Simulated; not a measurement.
# HfS2 monolayer (1T): modes against uniaxial strain along the armchair direction, normal to a, with the width clamped, part 3 of 3

Aim: how do the optical modes of HfS2 monolayer (1T) shift and split under this strain?

DFT PBE, scalar-relativistic, plane waves, PAW; PAW set soft_1.

So far, highest optical mode at the zone centre (no LO-TO term) (cm⁻¹): step 4 (zone-centre response at rest) 314; step 6 (strain 5 %) 301.

## Step 8: Modes of this member: uniaxial strain of -3 % along the armchair direction, normal to a, with the width clamped

The zone-centre modes follow for uniaxial strain of -3 % along the armchair direction, normal to a, with the width clamped.

input.yaml

```yaml
crystal:
  lattice:
    - [3.6519282786, 0.0, 0.0]
    - [-1.8259641393, 3.0677827823, 0.0]
    - [0.0, 0.0, 29.504]
  atoms:
    - { symbol: Hf, position: [0.0, 0.0, 0.3389370933] }
    - { symbol: S, position: [0.3357817364, 0.6715634729, 0.3887931309] }
    - { symbol: S, position: [0.6642182636, 0.3284365271, 0.2890810557] }
  periodic: [true, true, false]
kpoints:
  mp_grid: { grid: [9, 9, 1] }
hamiltonian:
  xc: pbe
  pseudopotentials: { kind: paw, paw: { folder: soft_1 } }
scf:
  occupations: { method: fixed }
output:
  eigenvalues: true
phonons:
  method: dfpt
```

On the command line:

```sh
> dft run input.yaml --threads 4 --pin off --max-ram 16384MiB --backend cpu --events-out ev --progress --plain --runs-dir out
```

Numbers of over 12 decimals in the logs are rounded to 6 here.

Output:

```text
[...]
Crystal: 3 atoms, lattice volume = 330.543 Å³
Basis set: ecut = 420 eV, 6355 PW (Γ), exchange–correlation on 60×60×400 points (8 copies of the dense FFT grid, shifted against one another)
Bands: 23, of which v1, the nominal top of the filled ones, is band 19 counted from 1 (18 counted from 0)
Symmetry: 4 space group operations
[...]
k-point 2: bands = [... 15 lower, -8.7765, -8.4453, -7.2424, -6.8455, -4.5524, -3.1832, -2.8644, -1.3415]
  k-point 24: bands = [... 15 lower, -8.9057, -8.6523, -8.3270, -7.3540, -3.7472, -3.3935, -2.1942, -1.0826]
[...]
ASR residual: 1.129e-4 → 0.000e0 eV/Å²; symmetrization residual: 3.244e-6 eV/Å²
[...]
ASR residual per site (eV/Å²): 8.79e-5 7.87e-5 1.13e-4
  Γ frequencies (cm⁻¹): 0.00 0.00 0.00 140.34 145.41 248.75 252.12 322.63 323.60
[...]
[key lines of the parts left out:]
SCF converged after 12 iterations
Free energy (F): -17531.021030 eV
Fermi energy:    -6.198502 eV
```

Wall time 54 s (4 threads of Arm Neoverse V2, shared host); peak memory 1.2 GiB.

Numbers from this step:

* sum-rule residual before enforcement: 1.13e-4 eV/Å²
* highest optical mode at the zone centre (no LO-TO term): 323.6 cm⁻¹
* lowest optical zone-centre mode: 140.3 cm⁻¹

Without the LO-TO term. Patterns of degenerate modes are one choice out of their space. The modes at Γ (shares of kinetic energy by element, %):

```
mode  frequency (cm⁻¹)  symmetry  Hf %  S %
   1               0.0  acoustic    74   26
   2               0.0  acoustic    74   26
   3               0.0  acoustic    74   26
   4             140.3        Au    26   74
   5             145.4        Bu    26   74
   6             248.8        Bg     0  100
   7             252.1        Ag     0  100
   8             322.6        Ag     0  100
   9             323.6        Bu    26   74
```

The lowest optical mode is real, 140 cm⁻¹, and the highest lies at 323.6 cm⁻¹.

Between step 4 and this run (strain -3 %) the value for the highest optical mode at the zone centre (no LO-TO term) moves from 314 cm⁻¹ to 324 cm⁻¹ (+3 %).

## Step 9: The series together

The members are set side by side, also those not shown above.

Energies are extrapolated to zero smearing, and E0 is that at rest; the cell is clamped and the atoms are relaxed. State of the crystal along the series:

```
strain (%)  E - E0 (meV/atom)  gap on mesh (eV)
        -3              9.006             1.038
        -2              3.945             1.138
        -1             0.9701             1.234
         0                  0             1.326
         1             0.9456             1.351
         2              3.724             1.375
         3              8.255             1.398
         4              14.45              1.42
         5              22.24             1.441
```

Optical modes are counted from below at rest and tracked from member to member by their patterns, and modes that stay within 0.3 cm⁻¹ of each other stand once; labels, where given, are those at rest, then, where named, those of the strained cell; the cell is clamped and the atoms are relaxed. Optical modes along the series:

```
strain (%)  optical mode 1 Eu to Bu single part (cm⁻¹)  optical mode 2 Eu to Au single part (cm⁻¹)  optical mode 3 Eg to Ag single part (cm⁻¹)  optical mode 4 Eg to Bg single part (cm⁻¹)  optical mode 5 A2u to Bu (cm⁻¹)  optical mode 6 A1g to Ag (cm⁻¹)
        -3                                       145.4                                       140.3                                       252.1                                       248.8                            323.6                            322.6
        -2                                       144.9                                         141                                       251.7                                       249.2                            320.1                            319.8
        -1                                       143.4                                       141.3                                       250.9                                       249.6                            316.6                            316.9
         0                                       141.4                                       141.4                                         250                                         250                            313.2                            314.2
         1                                       138.4                                       141.2                                       248.8                                       250.4                            309.8                            311.4
         2                                       134.8                                       140.8                                       247.5                                       250.8                            306.5                            308.7
         3                                       130.5                                       140.3                                       245.9                                       251.2                            303.2                            306.1
         4                                       125.4                                       139.6                                       244.1                                       251.6                            300.1                            303.6
         5                                       119.5                                       138.8                                         242                                       252.1                            297.1                            301.1
```

Value and slope at zero strain of a cubic (a lower polynomial where under five rows exist) through the rows within 2 % of rest. Slopes at rest:

```
                               mode  frequency (cm⁻¹)  shift per percent of strain (cm⁻¹)
optical mode 1 Eu to Bu single part             141.3                               -2.49
optical mode 2 Eu to Au single part             141.4                               -0.09
optical mode 3 Eg to Ag single part               250                               -1.03
optical mode 4 Eg to Bg single part               250                                0.39
           optical mode 5 A2u to Bu             313.2                               -3.41
           optical mode 6 A1g to Ag             314.2                               -2.77
```

## Step 10: Summary of results

- members: 9
- highest optical mode at the zone centre (no LO-TO term), at rest: 314.2 cm⁻¹
- optical mode 3 Eg to Ag single part, shift per percent: -1.03 cm⁻¹
- optical mode 4 Eg to Bg single part, shift per percent: 0.39 cm⁻¹
- optical mode 5 A2u to Bu, shift per percent: -3.41 cm⁻¹
- optical mode 6 A1g to Ag, shift per percent: -2.77 cm⁻¹

In words: The strain lowers the symmetry: the level at 250.0 cm⁻¹ splits, into 242.0 and 252.1 cm⁻¹ at +5 %. Within 2 % of rest optical mode 1 Eu to Bu single part and optical mode 2 Eu to Au single part bend away from a straight line, so a single slope holds only near rest. The fastest shift in the table of slopes is -3.4 cm⁻¹ for each percent (optical mode 5 A2u to Bu). The width is clamped, so the contraction across the strain that a free sheet shows is left out. These are harmonic frequencies at zero temperature: anharmonic shifts, linewidths and thermal expansion are left out. Spin-orbit coupling is left out, which can matter for the heavy elements here. The starting cell was built on a prototype and not taken from a measurement. Only the zone centre was solved, so an instability at another wavevector cannot show here. In a sheet the LO-TO splitting vanishes at the zone centre, so no such term is missing here.

[Logs are printed without paths, hosts, clocks, repeated set-up lines and the standing remarks that a program may print on its own settings, such as how far it seeks lower states.]

[Hosts, paths, dates, database ids (printed as entryN), source tags and the programs' standing remarks are cut or masked in the printed files.]
